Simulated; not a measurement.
# WSi2N4/WSi2N4 (MoSi2N4 type multilayer): the gap up the ladder of methods

Wanted: a ladder of band gaps for WSi2N4/WSi2N4 (MoSi2N4 type multilayer), cheapest first.

Program: an electronic-structure code. Level of theory: density functionals, hybrids and G0W0, plane waves, PAW. Results are calculated unless marked as measured.

## 1. The starting structure

The cell holds 14 atoms: 2 W, 8 N and 4 Si. Its edges and angles: a = 2.885 Å, b = 2.885 Å, c = 56.300 Å, α = 90.0°, β = 90.0°, γ = 120.0°. It derives from N4Si2W1. Regions: layer 1 (WSi2N4), 7 atoms (1 W, 4 N and 2 Si); layer 2 (WSi2N4), 7 atoms (1 W, 4 N and 2 Si). Vacuum lies along c.

As a file:

```xyz
14
Lattice="2.8846 0.0000 0.0000 -1.4423 2.4981 0.0000 0.0000 0.0000 56.3000" Properties=species:S:1:pos:R:3
W     0.0000    0.0000   23.3471
N     0.0000    1.6654   24.5880
N     0.0000    1.6654   22.1050
Si    0.0000    1.6654   26.3214
Si    0.0000    1.6654   20.3699
N     1.4423    0.8327   26.8170
N     1.4423    0.8327   19.8628
W     0.0000    0.0000   32.9529
N     1.4423    0.8327   34.1950
N     1.4423    0.8327   31.7120
Si    1.4423    0.8327   35.9301
Si    1.4423    0.8327   29.9786
N     0.0000    1.6654   36.4372
N     0.0000    1.6654   29.4830
```

The structure was relaxed with PBEsol-D3(BJ). At the settings of the band run the largest force is still 0.09 eV/Å. The runs that relaxed it are not among those shown. Spin-orbit coupling is left out unless a step names it. The Coulomb interaction is cut off across the vacuum.

## 2. PBEsol on the 9×9×1 mesh

Levels along a band path, at the cheap level, show where the edges lie and whether the meshes to come will hold them.

This step: DFT, PBEsol, plane waves, PAW; PAW set soft_1.

File input.yaml:

```yaml
crystal:
  lattice:
    - [2.8846045649, 0.0, 0.0]
    - [-1.4423022824, 2.4981408331, 0.0]
    - [0.0, 0.0, 56.3]
  atoms:
    - { symbol: W, position: [0.0, 0.0, 0.4146909965] }
    - { symbol: "N", position: [0.3333333333, 0.6666666667, 0.4367318954] }
    - { symbol: "N", position: [0.3333333333, 0.6666666667, 0.3926288742] }
    - { symbol: Si, position: [0.3333333333, 0.6666666667, 0.4675196504] }
    - { symbol: Si, position: [0.3333333333, 0.6666666667, 0.3618092431] }
    - { symbol: "N", position: [0.6666666667, 0.3333333333, 0.4763229535] }
    - { symbol: "N", position: [0.6666666667, 0.3333333333, 0.3528021674] }
    - { symbol: W, position: [0.0, 0.0, 0.5853090035] }
    - { symbol: "N", position: [0.6666666667, 0.3333333333, 0.6073711258] }
    - { symbol: "N", position: [0.6666666667, 0.3333333333, 0.5632681046] }
    - { symbol: Si, position: [0.6666666667, 0.3333333333, 0.6381907569] }
    - { symbol: Si, position: [0.6666666667, 0.3333333333, 0.5324803496] }
    - { symbol: "N", position: [0.3333333333, 0.6666666667, 0.6471978326] }
    - { symbol: "N", position: [0.3333333333, 0.6666666667, 0.5236770465] }
  periodic: [true, true, false]
kpoints:
  mp_grid: { grid: [9, 9, 1] }
  band_path:
    path:
      - [0, 0, 0]
      - [0.5, 0, 0]
      - [0.3333333333333, 0.3333333333333, 0]
      - [0, 0, 0]
    npoints: 10
hamiltonian:
  xc: pbesol
  pseudopotentials: { kind: paw, paw: { folder: soft_1 }, xc_functional: pbe }
scf:
  occupations: { method: fermi_dirac, width: 0.02 }
  n_extra_bands: 8
output:
  eigenvalues: true
  forces: true
  stress: true
  write_density: true
  write_potential: true
  elf: true
  volumetric_format: npy
```

On the command line:

```bash
$ dft run input.yaml --threads 2 --pin off --max-ram 92160MiB --backend cuda --events-out ev --progress --plain --runs-dir out --devices 1 --max-vram 13GiB
```

Numbers of over 12 decimals in the logs are rounded to 6 here.

The log of the run:

```text
scf.n_extra_bands = 8 over 42 filled bands (N_el = 84.0): the run solves 50 bands
GPUs: using 1 of 1 available (devices: 1).
Engine: dft, x86_64-unknown-linux-gnu
Pseudopotentials: kind: paw
Pseudopotential: W, paw, valence charge 14, recommended cutoff 420 eV (normal), soft_1/W.paw
Pseudopotential: N, paw, valence charge 5, recommended cutoff 420 eV (normal), soft_1/N.paw
Pseudopotential: Si, paw, valence charge 4, recommended cutoff 420 eV (normal), soft_1/Si.paw
Functional definition: PBEsol
  exchange = pbesol_x
  correlation = pbesol_c
device memory: the entry about to start is reckoned to put 4.1 GiB on a device that reports 58.9 GiB free (of which the cap on the GPU budget leaves the run 13.0 GiB)
GPU FFT provider: cuFFT
GPU libraries: cuBLAS 13.8.2, cuFFT 12.4.0, cuSOLVER 12.3.4
Crystal: 14 atoms, lattice volume = 405.706 Å³
Basis set: ecut = 420 eV, 7917 PW (Γ), exchange–correlation on 40×40×768 points (8 copies of the dense FFT grid, shifted against one another)
Bands: 50, of which v1, the nominal top of the filled ones, is band 42 counted from 1 (41 counted from 0)
Symmetry: 12 space group operations
Space group: P-3m1 (ITA 164), of the structure as read, at distance tolerance 7.4e-5 Å
k-points: 12 of 81
Non-local potential: W, projectors of the file, l = 0: 3, l = 1: 2, l = 2: 2, l = 3: 1
Non-local potential: N, projectors of the file, l = 0: 2, l = 1: 2, l = 2: 1
Non-local potential: Si, projectors of the file, l = 0: 2, l = 1: 2, l = 2: 1
PAW form: soft (Blöchl's): semilocal exchange-correlation on the pseudo side does not see the compensation charge
PAW frozen core: W, regenerated for the run's functional, and the local potential with it (the file was generated under x = pbe(κ = 0.804, μ = 0.219515), c = pbe(β = 0.066725))
PAW frozen core: N, regenerated for the run's functional, and the local potential with it (the file was generated under x = pbe(κ = 0.804, μ = 0.219515), c = pbe(β = 0.066725))
PAW frozen core: Si, regenerated for the run's functional, and the local potential with it (the file was generated under x = pbe(κ = 0.804, μ = 0.219515), c = pbe(β = 0.066725))
PAW one-centre angular grid: W, 590 points (default); XC on 64 Gauss nodes
PAW one-centre angular grid: N, 110 points (default); XC on 64 Gauss nodes
PAW one-centre angular grid: Si, 110 points (default); XC on 64 Gauss nodes
Initial density: superposition of atomic densities (neutral atoms: chi_scale 0, normalization atom)
Initial wavefunctions: pseudopotential atomic-orbital guess
GPU buffer pool allocated for 153600 grid points (all kernels)
GPU transforms: local potential and band sums: pruned to the plane-wave sphere, on 20×20×384
Functional: x = pbesol(κ = 0.804, μ = 0.123457), c = pbesol(β = 0.046)
SCF iter   1: F=—  HF=-26058.046591 eV  |F-HF|=—  |Δ(HF+E_count)|=         —  Δρ=1.04e-1  dr2=4.72e1  ethr=3.10e-3  ⟨swp⟩=14.8  Hψ=4913  notcnv=0
preconditioner: auto → Resta (q_TF=auto, 2.098 Å⁻¹)  ε∞=2.4  [insulator: Δε(μ)=2.364 eV  Ē_g=13.001 eV  σ=0.020 eV  W_gap=1.00  n_scr=36 (ndim 8)  ℏωp=15.2 eV  f_vac=0.642  D(μ)=0.00/eV (n_scr^D=0)  ε∞_Penn≈2.4  vacuum switching on, ρ_ref=1.2e-2 e/Å³]
SCF iter   2: F=—  HF=-26045.524040 eV  |F-HF|=—  |Δ(HF+E_count)|=    1.25e1  Δρ=4.15e-2  dr2=7.21e0  ethr=3.10e-3  ⟨swp⟩=6.4  Hψ=2461  notcnv=0  defer=30
SCF iter   3: F=—  HF=-26044.296879 eV  |F-HF|=—  |Δ(HF+E_count)|=    1.23e0  Δρ=1.81e-2  dr2=8.89e-1  ethr=3.10e-3  ⟨swp⟩=4.9  Hψ=1546  notcnv=0  defer=29
SCF iter   4: F=—  HF=-26044.152316 eV  |F-HF|=—  |Δ(HF+E_count)|=   1.45e-1  Δρ=7.30e-3  dr2=1.50e-1  ethr=1.06e-3  ⟨swp⟩=3.6  Hψ=1146  notcnv=0  defer=29
SCF iter   5: F=—  HF=-26044.133947 eV  |F-HF|=—  |Δ(HF+E_count)|=   1.84e-2  Δρ=1.19e-3  dr2=9.43e-3  ethr=1.78e-4  ⟨swp⟩=3.8  Hψ=1422  notcnv=0  defer=29
SCF iter   6: F=—  HF=-26044.133700 eV  |F-HF|=—  |Δ(HF+E_count)|=   2.47e-4  Δρ=5.20e-4  dr2=1.19e-3  ethr=1.12e-5  ⟨swp⟩=4.9  Hψ=1549  notcnv=0  defer=29
SCF iter   7: F=—  HF=-26044.134090 eV  |F-HF|=—  |Δ(HF+E_count)|=   3.90e-4  Δρ=3.17e-4  dr2=1.57e-3  ethr=1.41e-6  ⟨swp⟩=3.7  Hψ=1490  notcnv=0  defer=29
SCF iter   8: F=—  HF=-26044.133999 eV  |F-HF|=—  |Δ(HF+E_count)|=   9.10e-5  Δρ=9.98e-5  dr2=7.31e-5  ethr=1.41e-6  ⟨swp⟩=2.8  Hψ=942  notcnv=0  defer=29
SCF iter   9: F=—  HF=-26044.134355 eV  |F-HF|=—  |Δ(HF+E_count)|=   3.56e-4  Δρ=4.16e-5  dr2=1.39e-5  ethr=8.70e-8  ⟨swp⟩=3.4  Hψ=1461  notcnv=0  defer=29
SCF iter  10: F=—  HF=-26044.134354 eV  |F-HF|=—  |Δ(HF+E_count)|=   1.13e-6  Δρ=1.15e-5  dr2=7.52e-7  ethr=1.66e-8  ⟨swp⟩=3.2  Hψ=1109  notcnv=0  defer=29
SCF iter  11: F=—  HF=-26044.134354 eV  |F-HF|=—  |Δ(HF+E_count)|=   2.49e-7  Δρ=5.59e-6  dr2=1.71e-7  ethr=8.95e-10  ⟨swp⟩=3.6  Hψ=1539  notcnv=0  defer=29
SCF iter  12: F=-26044.134354 eV  HF=-26044.134354 eV  |F-HF|=5.95e-9  |Δ(HF+E_count)|=   2.58e-9  Δρ=1.76e-6  dr2=1.39e-8  ethr=1.19e-10  ⟨swp⟩=34.8  Hψ=8792  notcnv=0
SCF 1 converged in 12 iterations: F = -26044.134354 eV  dr2 = 1.39e-8
[...]
device memory: the entry about to start is reckoned to put 2.9 GiB on a device that reports 57.0 GiB free (of which the cap on the GPU budget leaves the run 13.0 GiB)
NSCF: frozen V_eff on 31 k-points
WARN: The output density's exchange-correlation potential varies sharply where the density is thin. Do not read a vacuum level from v_tot or v_xc, or from such a field of the output density. On a cell that repeats whose density bears no net charge and no dipole along the vacuum's axis use v_es (v_loc + v_h of the components); under efield.dipole_correction with no amplitude use v_es + v_field, which holds any externa [...]
SCF converged after 12 iterations
Free energy (F): -26044.134354 eV
Harris-Foulkes:  -26044.134354 eV  (|F-HF|=5.95e-9)
Internal energy: -26044.134354 eV  (E = F + TS)
E sigma→0 (E₀):  -26044.134354 eV
Fermi energy:    -4.107343 eV
--- Per-component energies (eV) ---
  E_band       = -1731.825812
  E_kinetic    = 2077.181014
  E_local      = -709009.127951  (includes V_loc(G=0)·N_el)
  E_nonlocal   = 320.493022
  E_hartree    = 353324.039401
  E_xc         = -1237.963829
  E_vxc        = -1268.183880  (∫ρ·V_xc dr)
  E_paw        = -19881.978442  (= ΣΔE_a)
  E_vpaw       = -500.278476  (= ΣTr[D̂ρ^β])
  E_aug_tail   = 0.007248  (compensation charges beyond the density's cutoff)
  E_ewald      = 348362.420434
  E_core_change = 0.794749  (= ΣΔE_core)
  E_smearing   = -0.000000  (= −TS)
  E_closure    = -0.000000  (closes the sum)
  Σ components = -26044.134354   (vs F -26044.134354, Δ=0.00e0)
--- Forces (eV/Å), atoms counted from 1 ---
  atom   1  W     -0.00000000     0.00000000    -0.03937320
  atom   2  N      0.00000000    -0.00000000     0.00435296
  atom   3  N      0.00000000    -0.00000000    -0.02137502
  atom   4  Si     0.00000000    -0.00000000    -0.00314964
  atom   5  Si     0.00000000    -0.00000000    -0.08714666
  atom   6  N     -0.00000000     0.00000000     0.00338951
  atom   7  N     -0.00000000     0.00000000    -0.03735544
  atom   8  W      0.00000000    -0.00000000     0.03937320
  atom   9  N     -0.00000000     0.00000000     0.02137502
  atom  10  N     -0.00000000     0.00000000    -0.00435296
  atom  11  Si    -0.00000000     0.00000000     0.08714666
  atom  12  Si    -0.00000000     0.00000000     0.00314964
  atom  13  N      0.00000000    -0.00000000     0.03735544
  atom  14  N      0.00000000    -0.00000000    -0.00338951
  max |Σ_I F_I| component: 1.30e-16 eV/Å
--- 2D stress c σ (N/m, compression-positive) ---
        7.410021      -0.000000       0.000000
       -0.000000       7.410021       0.000000
        0.000000       0.000000       0.000000
  P = ½ c Tr σ = 7.4100 N/m
--- Band table (eV; the first three rows and the last of 12) ---
  k-point 0: bands = [... 38 lower, -8.0569, -7.3993, -5.2073, -5.0867, -2.2200, -2.2200, -2.2183, -2.2183, ... 4 higher]
  k-point 1: bands = [... 38 lower, -7.7984, -7.3802, -5.4847, -5.4360, -2.4482, -2.3525, -2.2161, -2.2154, ... 4 higher]
  k-point 2: bands = [... 38 lower, -7.9379, -7.4719, -6.2976, -6.2760, -2.2936, -2.1762, -2.1186, -2.1164, ... 4 higher]
  k-point 11: bands = [... 38 lower, -7.7937, -7.7937, -5.5334, -5.5334, -3.1017, -3.0988, -0.3760, -0.3760, ... 4 higher]
```

Run time: 9.9 s. Hardware: 1 × NVIDIA H100 80GB HBM3 (shared by 6 runs) with 2 threads of AMD EPYC 7R13 (Zen 3), shared host; peak memory 1.1 GiB; 10 s of CPU time.

Reading the cycles: dr2 is the Hartree energy of the density residual (eV), the measure of convergence; HF is the Harris–Foulkes estimate of the energy, which meets the free energy F at convergence.

Numbers from this step:

```
filled bands                    : 42
gap                             : 1.985 eV
valence top at                  : Γ
conduction bottom at            : K
least direct gap                : 2.432 eV
cell height                     : 56.3 Å
thickness between outer atoms   : 16.57 Å
ionisation potential (top face) : 5.086 eV
electron affinity (top face)    : 3.101 eV
```

The gap is indirect, with the least direct gap 0.45 eV higher.

## 3. PBEsol+SOC on the 9×9×1 mesh

The many-body steps leave out spin-orbit coupling, so its effect is taken from a two-component run, with twice the bands.

This step: DFT, PBEsol with spin-orbit coupling, plane waves, PAW; PAW set soft_1.

input.yaml, as its differences from that of step 2:

```diff
@@ -24,14 +24,13 @@
   band_path:
-    path:
-      - [0, 0, 0]
-      - [0.5, 0, 0]
-      - [0.3333333333333, 0.3333333333333, 0]
-      - [0, 0, 0]
-    npoints: 10
+    path: [[0.0, 0.0, 0.0], [0.5, 0.0, 0.0], [0.3333333333, 0.3333333333, 0.0]]
+    npoints: 1
 hamiltonian:
   xc: pbesol
-  pseudopotentials: { kind: paw, paw: { folder: soft_1 }, xc_functional: pbe }
+  pseudopotentials: { kind: paw_fr, paw: { folder: soft_1 }, xc_functional: pbe }
 scf:
-  occupations: { method: fermi_dirac, width: 0.02 }
-  n_extra_bands: 8
+  occupations: { method: fixed }
+  n_extra_bands: 16
+magnetization:
+  noncollinear: true
+  spin_orbit: true
 output:
```

The log of the run:

```text
[...]
GPUs: using 1 of 1 available (devices: 1).
[...]
non-collinear run that drives no moment, with spin-orbit: no starting moment large enough to seed its density (crystal.atoms[].spin), no starting occupations that ask for one, no magnetisation constraint and no magnetic field, so the semilocal B_xc is pinned to zero
[...]
GPU FFT provider: cuFFT
GPU libraries: cuBLAS 13.8.2, cuFFT 12.4.0, cuSOLVER 12.3.4
Crystal: 14 atoms, lattice volume = 405.706 Å³
Basis set: ecut = 420 eV, 7917 PW (Γ), exchange–correlation on 40×40×768 points (8 copies of the dense FFT grid, shifted against one another)
Bands: 100, of which v1, the nominal top of the filled ones, is band 84 counted from 1 (83 counted from 0)
Symmetry: 12 space group operations + 12 with time reversal
[...]
k-points: 12 of 81
[...]
atom  12  Si     0.00000000     0.00000000     0.00632288
  atom  13  N      0.00000000    -0.00000000     0.03787542
  atom  14  N      0.00000000    -0.00000000    -0.00401039
  max |Σ_I F_I| component: 4.16e-17 eV/Å
--- 2D stress c σ (N/m, compression-positive) ---
        7.212388      -0.000000       0.000000
       -0.000000       7.212388       0.000000
        0.000000       0.000000       0.000000
  P = ½ c Tr σ = 7.2124 N/m
--- Band table (eV; the first three rows and the last of 12) ---
  k-point 0: bands = [... 80 lower, -5.2068, -5.2068, -5.0873, -5.0873, -2.4034, -2.4034, -2.4019, -2.4019, ... 12 higher]
  k-point 1: bands = [... 80 lower, -5.4810, -5.4810, -5.4327, -5.4327, -2.5405, -2.5405, -2.4708, -2.4708, ... 12 higher]
  k-point 2: bands = [... 80 lower, -6.2860, -6.2860, -6.2651, -6.2651, -2.3966, -2.3966, -2.3220, -2.3220, ... 12 higher]
  k-point 11: bands = [... 80 lower, -5.7262, -5.7262, -5.3268, -5.3268, -3.1140, -3.1140, -3.1059, -3.1059, ... 12 higher]
  ° read free of the cell's end (the report's vacuum.weakly_bound_levels)
[key lines of the parts left out:]
SCF converged after 12 iterations
Magnetization: |M| = 0.0000 μB,  M = (+0.0000, +0.0000, +0.0000) μB
Free energy (F): -26092.396313 eV
Fermi energy:    -5.087253 eV
```

It took 13 s on 1 × NVIDIA H100 80GB HBM3 (shared by 6 runs) with 2 threads; peak memory 1.4 GiB; 18 s of CPU time.

Numbers from this step:

* gap: 1.973 eV
* valence top at: Γ
* conduction bottom at: K
* least direct gap: 2.213 eV
* cell height: 56.3 Å
* thickness between outer atoms: 16.57 Å
* ionisation potential (top face): 5.087 eV
* electron affinity (top face): 3.114 eV

The gap stands −0.01 eV against PBEsol.

[end of part 1 of 2]

[Paths, hosts, dates, memory and timing lines, banners, echoed tables and standing remarks are left out of the program output.]

[Logs are printed without paths, hosts, clocks, repeated set-up lines and the standing remarks that a program may print on its own settings, such as how far it seeks lower states.]

[Runs of the session that timed out or met a known fault of the program may be left out.]

[Cells called generated may have been cut or substituted from an entry of the Crystallography Open Database or the Materials Project.]

[Hosts, paths, dates, database ids (printed as entryN), source tags and the programs' standing remarks are cut or masked in the printed files.]
